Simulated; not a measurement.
# Simulated XPS, UPS and emission spectra of MnH12C8S2N2O2, part 2 of 4

Wanted: projected DOS of MnH12C8S2N2O2, weighted into photoemission and X-ray emission spectra, at several levels of theory.

DFT, PBE, plane-wave PAW, default files, scalar-relativistic (the session's first sound run).

So far: The structure; The base run.

**2. The base run (continued)**

The intensity has structure finer than the step of the table below, so its rows give means over 2 eV, whole bins alone (the curve runs from -23.5 to 1.46 eV). Peaks (eV: height): Mn L-alpha -2.2: 99.6; S K-beta -4.6: 31.0, -1.4: 99.9; S K-beta, E along x -14.2: 9.87, -7.0: 62.2, -5.7: 53.9, -1.7: 12.0; S K-beta, E along y -4.5: 39.4, -1.3: 176; S K-beta, E along z -4.4: 37.9, -1.5: 118.

Shapes are the site's partial DOS without matrix elements, which overweights lines from ligand s bands. Table of intensity by emission energy less the core level's binding energy, zero at the valence-band maximum; means over each step; 7 of 18 lines; values in % of the unpolarised maximum:

```tsv
emission energy less the core level's binding energy (eV)	Mn L-alpha	S K-beta	S K-beta, E along x	S K-beta, E along y	S K-beta, E along z	S L2,3	O K
-22	0.143	0.108	0.137	0.0897	0.0968	0.0124	4.04
-20	0.0511	0.197	0.343	0.111	0.137	0.0298	0.112
-18	0.242	1.17	2.83	0.214	0.476	1.90	0.0842
-16	0.0989	0.500	0.990	0.205	0.305	0.343	0.349
-14	0.253	2.19	5.07	0.442	1.07	29.2	0.996
-12	0.157	0.574	0.908	0.375	0.438	0.151	0.482
-10	0.639	1.10	1.89	0.653	0.758	0.0840	12.6
-8	3.38	9.64	24.1	1.81	3.04	7.01	33.4
-6	7.08	25.5	50.5	10.6	15.4	10.6	26.9
-4	12.1	21.6	11.1	25.3	28.4	0.801	37.8
-2	65.7	63.3	9.14	95.3	85.5	0.478	43.2
0	22.1	19.2	4.36	29.7	23.5	0.0937	4.16
```

Sums over each group's atoms; left-over states aren't shared out by site. Site centres, by row:

```tsv
group	element	shell	occupied states	centre of occupied part (eV)	centre up to the window's top (eV)
Mn	Mn	4s	0.4632	-7.966	2.535
Mn	Mn	3d	5.289	-2.399	-0.03856
S	S	3s	3.454	-11.47	-9.836
S	S	3p	8.841	-3.392	-1.313
O	O	2s	3.315	-18.2	-16.56
O	O	2p	9.486	-5.55	-4.4
N	N	2s	2.881	-13.6	-11.55
N	N	2p	7.902	-4.942	-2.412
C	C	2s	8.018	-14.16	-7.106
C	C	2p	24.91	-7.25	-2.85
H	H	1s	9.33	-7.7	-0.201
```

Window up to 10.5 eV. Shell moments, by row:

```tsv
element	shell	occupied states an atom	centre of occupied part (eV)	rms width of occupied part (eV)	centre up to the window's top (eV)	rms width up to the window's top (eV)
C	2s	1.002	-14.16	4.21	-7.106	10.58
C	2p	3.114	-7.25	4.047	-2.85	7.15
H	1s	0.7775	-7.7	3.638	-0.201	7.86
Mn	4s	0.4632	-7.966	4.905	2.535	6.876
Mn	4p*	0.8569	-5.673	2.15	7.418	2.832
Mn	3d	5.289	-2.399	1.937	-0.03856	2.973
N	2s	1.441	-13.6	5.762	-11.55	8.137
N	2p	3.951	-4.942	3.51	-2.412	5.204
O	2s	1.657	-18.2	6.087	-16.56	8.523
O	2p	4.743	-5.55	3.694	-4.4	4.623
S	3s	1.727	-11.47	4.005	-9.836	6.341
S	3p	4.421	-3.392	2.864	-1.313	4.536
```

Recipe: projected DOS times atomic cross section and asymmetry factor (linear light, 0° from the polarisation), occupied states only, Fermi edge at 20 K, a Lorentzian width of 0.1 eV growing by 0 eV per eV of binding energy, and a resolution of 0.2 eV. Curves are cut 10 eV under the photon energy, above any shell that the free atom's threshold puts out of reach, or at the lower edge of the window: 6.2 eV at 21.2 eV, 23.6 eV at 40.8 eV, 23.6 eV at 1486.7 eV, 23.6 eV at 2150 eV and 23.6 eV at 5950 eV. A star in tables and legends marks shells that hold the states left over by the projection (1.0 % of the filled ones), a stand-in for orbitals that the files don't project on. Matrix elements of the solid and inelastic losses aren't modelled, nor non-dipole terms, which matter above 3 keV.

How the area divides among the shells (%):

```tsv
shell	21.2 eV	40.8 eV	1486.7 eV	2150 eV	5950 eV
C 2s	0.2	8.5	18.1	17.6	15.0
C 2p	39.9	33.1	0.8	0.5	0.1
H 1s	12.8	5.1	0.2	0.2	0.1
Mn 4s	0.0	0.1	1.0	1.3	2.5
Mn 3d	2.4	7.1	6.6	4.2	1.0
N 2s	0.0	2.8	11.9	12.0	10.9
N 2p	20.1	16.1	0.7	0.5	0.1
O 2s	0.0	2.6	22.4	23.1	22.5
O 2p	13.4	22.4	2.2	1.4	0.4
S 3s	0.0	1.4	24.4	29.6	43.0
S 3p	11.1	0.8	11.4	9.2	4.1
```

Cross sections used, in Mb an electron:

```tsv
shell	21.2 eV	40.8 eV	1486.7 eV	2150 eV	5950 eV
C 2s	0.58	0.56	3.1e-4	1.1e-4	5.1e-6
C 2p	2.7	0.84	9.8e-6	2.3e-6	4.0e-8
H 1s	1.9	0.29	3.0e-6	8.7e-7	2.7e-8
Mn 4s	0.060	0.059	3.0e-4	1.4e-4	1.5e-5
Mn 3d	1.2	1.7	2.8e-4	7.0e-5	1.1e-6
N 2s	-	0.52	5.8e-4	2.1e-4	1.0e-5
N 2p	3.1	1.3	2.8e-5	6.9e-6	1.2e-7
O 2s	-	0.40	9.4e-4	3.5e-4	1.8e-5
O 2p	2.7	1.6	6.3e-5	1.6e-5	3.1e-7
S 3s	-	0.21	9.8e-4	4.3e-4	3.4e-5
S 3p	1.1	0.14	2.5e-4	8.0e-5	2.5e-6
```

At this level the gap is 1.49 eV on the path.

**3. With a Hubbard U**

This step: DFT, PBE+U, plane-wave PAW, default files, scalar-relativistic.

Semilocal functionals spread d and f electrons too much; a Hubbard U localises them.

File input.yaml:

```yaml
crystal:
  lattice:
    - [5.914007, 0.0, 0.0]
    - [-0.922498, 8.20048, 0.0]
    - [-1.221846, -2.819028, 7.845904]
  atoms:
    - { symbol: Mn, position: [0.5, 0.5, 0.5], spin: 4.0 }
    - { symbol: S, position: [0.14632, 0.287929, 0.240535] }
    - { symbol: S, position: [0.85368, 0.712071, 0.759465] }
    - { symbol: O, position: [0.525467, 0.697941, 0.36162] }
    - { symbol: O, position: [0.474533, 0.302059, 0.63838] }
    - { symbol: "N", position: [0.26063, 0.620057, 0.644734] }
    - { symbol: "N", position: [0.73937, 0.379943, 0.355266] }
    - { symbol: C, position: [0.508328, 0.862313, 0.174647] }
    - { symbol: C, position: [0.491672, 0.137687, 0.825353] }
    - { symbol: C, position: [0.15738, 0.785066, 0.296133] }
    - { symbol: C, position: [0.84262, 0.214934, 0.703867] }
    - { symbol: C, position: [0.406153, 0.774584, 0.285097] }
    - { symbol: C, position: [0.593847, 0.225416, 0.714903] }
    - { symbol: C, position: [0.087923, 0.657388, 0.692074] }
    - { symbol: C, position: [0.912077, 0.342612, 0.307926] }
    - { symbol: H, position: [0.676556, 0.826707, 0.152778] }
    - { symbol: H, position: [0.323444, 0.173293, 0.847222] }
    - { symbol: H, position: [0.388102, 0.830737, 0.052648] }
    - { symbol: H, position: [0.611898, 0.169263, 0.947352] }
    - { symbol: H, position: [0.528458, 0.003582, 0.237507] }
    - { symbol: H, position: [0.471542, 0.996418, 0.762493] }
    - { symbol: H, position: [0.127692, 0.919597, 0.321633] }
    - { symbol: H, position: [0.872308, 0.080403, 0.678367] }
    - { symbol: H, position: [0.05104, 0.709099, 0.170012] }
    - { symbol: H, position: [0.94896, 0.290901, 0.829988] }
    - { symbol: H, position: [0.102066, 0.734143, 0.391733] }
    - { symbol: H, position: [0.897934, 0.265857, 0.608267] }
magnetization:
  spin_polarized: true
kpoints:
  mp_grid: { grid: [4, 4, 4] }
  band_path:
    path:
      - [[0.0, 0.0, 0.0], [0.0, -0.5, 0.0]]
      - [[-0.5, 0.0, 0.0], [0.0, 0.0, 0.0], [0.0, 0.0, -0.5]]
      - [[0.5, 0.5, -0.5], [0.0, 0.0, 0.0], [0.5, 0.0, -0.5]]
      - [[0.0, 0.5, -0.5], [0.0, 0.0, 0.0], [0.5, -0.5, 0.0]]
    npoints: 8
scf:
  occupations: { method: fermi_dirac, width: 0.02 }
  n_extra_bands: 40
hamiltonian:
  xc: pbe
  pseudopotentials: { kind: paw }
  hubbard: [{ species: Mn, l: d, u_eff: 3.9 }]
output:
  forces: true
  stress: true
  dos:
    projected:
      site_lists:
        Mn: [0]
        S: [1, 2]
        O: [3, 4]
        "N": [5, 6]
        C: [7, 8, 9, 10, 11, 12, 13, 14]
        H: [15, 16, 17, 18, 19, 20, 21, 22, 23, 24, 25, 26]
    de: 0.05
    e_range: [-36, 12]
    nscf_kmesh: { grid: [6, 6, 6] }
  fatbands: true
```

Started as:

```sh
> dft run input.yaml --threads 4 --pin off --max-ram 12288MiB --backend cpu --events-out ev --progress --plain --runs-dir out
```

Numbers of over 12 decimals in the logs are rounded to 6 here.

Log:

```text
Mn: projections on atomic orbitals take those of the free atom [Ne] 3s2 3p6 3d5 4s2, of charge +0.00 (hamiltonian.pseudopotentials.projection_atoms); the dataset's partial waves leave at most 9.0e-7 of an orbital's norm unspanned inside its sphere
S: projections on atomic orbitals take those of the free atom [Ne] 3s2 3p4, of charge +0.00 (hamiltonian.pseudopotentials.projection_atoms); the dataset's partial waves leave at most 1.6e-7 of an orbital's norm unspanned inside its sphere
O: projections on atomic orbitals take those of the free atom [He] 2s2 2p4, of charge +0.00 (hamiltonian.pseudopotentials.projection_atoms); the dataset's partial waves leave at most 1.9e-8 of an orbital's norm unspanned inside its sphere
N: projections on atomic orbitals take those of the free atom [He] 2s2 2p3, of charge +0.00 (hamiltonian.pseudopotentials.projection_atoms); the dataset's partial waves leave at most 9.3e-9 of an orbital's norm unspanned inside its sphere
C: projections on atomic orbitals take those of the free atom [He] 2s2 2p2, of charge +0.00 (hamiltonian.pseudopotentials.projection_atoms); the dataset's partial waves leave at most 3.7e-9 of an orbital's norm unspanned inside its sphere
H: projections on atomic orbitals take those of the free atom 1s1, of charge +0.00 (hamiltonian.pseudopotentials.projection_atoms); the dataset's partial waves leave at most 1.2e-11 of an orbital's norm unspanned inside its sphere
[...]
Crystal: 27 atoms, lattice volume = 380.508 Å³
Basis set: ecut = 420 eV, 7407 PW (Γ), exchange–correlation on 80×120×120 points (8 copies of the dense FFT grid, shifted against one another)
Bands: 87, of which v1, the nominal top of the filled ones, is band 47 counted from 1 (46 counted from 0)
Symmetry: 2 space group operations
[...]
k-points: 36 of 64
[...]
Starting moments: Σ|m| = 4 μB on 1 of 27 sites
[...]
SCF iter   1: F=—  HF=-9830.636857 eV  |F-HF|=—  |Δ(HF+E_count)|=         —  Δρ=1.87e-1 (↑8.14e-2 ↓1.87e-1)  dr2=3.19e2  dr2_m=1.44e1  M=0.978 μB ∫|m|=1.239 μB  β_m=0.30  ethr=3.10e-3  ⟨swp⟩=5.4  Hψ=27655  notcnv=0  defer=1097
[...]
SCF iter   7: F=—  HF=-9804.110112 eV  |F-HF|=—  |Δ(HF+E_count)|=   2.32e-1  Δρ=2.30e-3 (↑2.29e-3 ↓2.30e-3)  dr2=1.26e-1  dr2_m=5.19e-4  M=5.000 μB ∫|m|=5.021 μB  β_m=0.30  ethr=4.55e-4  ⟨swp⟩=3.8  Hψ=9475  notcnv=0  defer=2354
[...]
spin-set hold released at iteration 7 (site moments contracting): the magnetisation degrees of freedom join the quasi-Newton model from the next iteration; the mixer history was flushed
SCF iter   8: F=—  HF=-9804.224184 eV  |F-HF|=—  |Δ(HF+E_count)|=   1.14e-1  Δρ=1.78e-3 (↑1.68e-3 ↓1.78e-3)  dr2=9.74e-2  dr2_m=1.11e-3  M=5.000 μB ∫|m|=5.022 μB  β_m=0.65  ethr=1.36e-4  ⟨swp⟩=2.6  Hψ=4785  notcnv=0  defer=2352
[...]
SCF iter  16: F=-9804.378909 eV  HF=-9804.378909 eV  |F-HF|=1.04e-8  |Δ(HF+E_count)|=   5.76e-8  Δρ=1.81e-6 (↑1.81e-6 ↓1.44e-6)  dr2=4.52e-8  dr2_m=2.57e-9  M=5.000 μB ∫|m|=5.030 μB  ethr=1.08e-10  ⟨swp⟩=15.0  Hψ=45705  notcnv=0
SCF 1 converged in 16 iterations: F = -9804.378909 eV  dr2 = 4.52e-8
[...]
NSCF: frozen V_eff on 60 k-points
[...]
SCF converged after 16 iterations
Magnetization: 5.0000 μB (49.0000 up, 44.0000 down)
Absolute magnetization: 5.0299 μB (∫|ρ↑−ρ↓|, with the PAW one-centre terms)
[...]
Per-site moments (μB) at R_I (Å): [(4.175596, 0.877267), (0.00990972, 0.671628), (0.00990972, 0.671628), (0.010950, 0.511807), (0.010950, 0.511807), (-0.000442789, 0.489475), (-0.000442789, 0.489475), (0.000386369, 0.450815), (0.000386369, 0.450815), (0.000168485, 0.450414), (0.000168485, 0.450414), (0.00260579, 0.511807), (0.00260579, 0.511807), (0.00879702, 0.489475), (0.00879702, 0.489475), (3.743131723938314e-5,  [...]
Free energy (F): -9804.378909 eV
[...]
Internal energy: -9804.378909 eV  (E = F + TS)
E sigma→0 (E₀):  -9804.378909 eV
Fermi energy:    1.456157 eV
[...]
--- Forces (eV/Å), atoms counted from 1 ---
  atom   1  Mn     0.00000000     0.00000000     0.00000000
  atom   2  S      0.22983206    -0.03868474    -0.12660282
  atom   3  S     -0.22983206     0.03868474     0.12660282
  atom   4  O     -0.19917407     0.28892027    -0.20687283
  atom   5  O      0.19917407    -0.28892027     0.20687283
  atom   6  N     -0.41859704     0.09733425     0.14632096
  atom   7  N      0.41859704    -0.09733425    -0.14632096
  atom   8  C      0.00799274     0.01658115    -0.00379725
  atom   9  C     -0.00799274    -0.01658115     0.00379725
  atom  10  C     -0.00210691    -0.03685672     0.00948349
  atom  11  C      0.00210691     0.03685672    -0.00948349
  atom  12  C      0.17640781    -0.24819047     0.16937715
  atom  13  C     -0.17640781     0.24819047    -0.16937715
  atom  14  C      0.59477507    -0.08081010    -0.20464158
  atom  15  C     -0.59477507     0.08081010     0.20464158
  atom  16  H      0.01001437    -0.00167754     0.01898289
  atom  17  H     -0.01001437     0.00167754    -0.01898289
  atom  18  H     -0.00093606     0.02243074    -0.00234728
  atom  19  H      0.00093606    -0.02243074     0.00234728
  atom  20  H      0.01350812     0.02451413    -0.02186365
  atom  21  H     -0.01350812    -0.02451413     0.02186365
  atom  22  H      0.02873361    -0.02408988    -0.03777554
  atom  23  H     -0.02873361     0.02408988     0.03777554
  atom  24  H     -0.02424646     0.01917821     0.01463064
  atom  25  H      0.02424646    -0.01917821    -0.01463064
  atom  26  H      0.00272783    -0.01577262     0.01020997
  atom  27  H     -0.00272783     0.01577262    -0.01020997
  max |Σ_I F_I| component: 0.00e0 eV/Å
--- Stress (GPa, compression-positive) ---
       -0.207720       0.252452      -0.203316
        0.252452      -0.174159       0.104350
       -0.203316       0.104349      -0.041014
  P = ⅓ Tr σ = -0.1410 GPa (-1.410 kbar)
--- Band table (eV; the first three rows and the last of 72) ---
  k-point 0 ↑: bands = [... 43 lower, -1.3695, -1.0780, -0.6608, -0.4449, -0.3441, 0.0528, 2.9985, 3.0664, ... 36 higher]
  k-point 1 ↑: bands = [... 43 lower, -1.3867, -1.0981, -0.6468, -0.4364, -0.3404, 0.0951, 2.9591, 3.0733, ... 36 higher]
  k-point 2 ↑: bands = [... 43 lower, -1.4038, -1.1169, -0.6340, -0.4260, -0.3375, 0.1357, 2.9269, 3.0768, ... 36 higher]
  k-point 35 ↓: bands = [... 43 lower, -0.5176, 3.0171, 3.0769, 3.3320, 4.1782, 4.5942, 4.7369, 4.7935, ... 36 higher]
Occupation matrices written to <dir>
```

Run time: 4.3 min. Hardware: 4 threads of Intel Xeon Platinum 8259CL at 2.50GHz (Skylake/Cascade Lake), shared host; peak memory 4.8 GiB; 16 min of CPU time.

Numbers from this step:

- free energy: -9804.3789 eV
- Fermi energy: 1.456 eV
- absolute magnetization: 5.030 μB
- pressure: -0.1410 GPa
- gap on the k-mesh: 2.623 eV
- gap on the path: 2.623 eV
- least direct gap on the path: 2.623 eV

Electronic bands along the path, in eV, zero at the valence-band maximum; # counts the bands kept:

```tsv
point	up #32	up #33	up #34	up #35	down #27	down #28	down #29	down #30
Γ	-0.80	-0.58	-0.48	-0.08	-1.16	-1.08	-0.61	-0.56
halfway	-0.79	-0.58	-0.49	-0.04	-1.18	-1.04	-0.61	-0.56
X	-0.78	-0.59	-0.49	-0.01	-1.19	-1.01	-0.61	-0.57
jump to Y	-0.78	-0.72	-0.55	-0.45	-1.17	-0.75	-0.73	-0.67
halfway	-0.79	-0.64	-0.55	-0.25	-1.18	-0.88	-0.68	-0.64
Γ	-0.80	-0.58	-0.48	-0.08	-1.16	-1.08	-0.61	-0.56
halfway	-0.78	-0.57	-0.48	-0.04	-1.19	-1.04	-0.61	-0.55
Z	-0.77	-0.56	-0.47	0.00	-1.20	-1.01	-0.60	-0.54
jump to R2	-0.83	-0.71	-0.54	-0.48	-1.22	-0.80	-0.71	-0.65
halfway	-0.78	-0.64	-0.55	-0.24	-1.17	-0.88	-0.69	-0.64
Γ	-0.80	-0.58	-0.48	-0.08	-1.16	-1.08	-0.61	-0.56
halfway	-0.79	-0.63	-0.56	-0.25	-1.20	-0.84	-0.68	-0.65
T2	-0.78	-0.64	-0.57	-0.51	-1.24	-0.75	-0.74	-0.58
jump to U2	-0.81	-0.58	-0.48	-0.07	-1.15	-1.07	-0.61	-0.56
halfway	-0.78	-0.58	-0.48	-0.08	-1.18	-1.07	-0.61	-0.56
Γ	-0.80	-0.58	-0.48	-0.08	-1.16	-1.08	-0.61	-0.56
halfway	-0.78	-0.64	-0.56	-0.24	-1.20	-0.84	-0.69	-0.65
V2	-0.83	-0.63	-0.56	-0.49	-1.23	-0.80	-0.70	-0.58
```

Of the projections kept (Mn s, Mn d, S s, S p, O s, O p, N s, N p, C s, C p, H s, not projected), the largest for each band there; the rest of the weight can lie on other orbitals:

```tsv
point	up #32	up #33	up #34	up #35	down #27	down #28	down #29	down #30
Γ	O p 0.50	S p 0.73	S p 0.65	S p 0.56	O p 0.51	S p 0.64	S p 0.63	S p 0.73
X	O p 0.45	S p 0.72	S p 0.59	S p 0.57	O p 0.55	S p 0.65	S p 0.60	S p 0.72
Y	S p 0.66	S p 0.74	S p 0.70	S p 0.49	S p 0.48	S p 0.67	S p 0.69	S p 0.74
Γ	O p 0.50	S p 0.73	S p 0.65	S p 0.56	O p 0.51	S p 0.64	S p 0.63	S p 0.73
Z	O p 0.50	S p 0.72	S p 0.65	S p 0.56	O p 0.53	S p 0.64	S p 0.64	S p 0.72
R2	S p 0.67	S p 0.73	S p 0.69	S p 0.51	S p 0.54	S p 0.68	S p 0.69	S p 0.74
```

The two runs compared:

```tsv
quantity	this run	base run	difference
gap on the path (eV)	2.6228	1.4904	1.13
least direct gap on the path (eV)	2.6228	1.5006	1.12
gap on the k-mesh (eV)	2.6228	1.4904	1.13
```

The two runs differ clearly in the gap on the k-mesh: 2.62 eV against 1.49 eV.

(Part 2 of 4 ends here.)

[Logs are printed without paths, hosts, clocks, repeated set-up lines and the standing remarks that a program may print on its own settings, such as how far it seeks lower states.]

[Hosts, paths, dates, database ids (printed as entryN), source tags and the programs' standing remarks are cut or masked in the printed files.]

[Maps of the electrostatic potential energy from the program leave out the sawtooth potential of an applied field or a dipole correction, so their vacuum need not be flat; work functions include it.]

[Peak lists hold at most the 14 tallest peaks of each spectrum; further lines can be left out.]
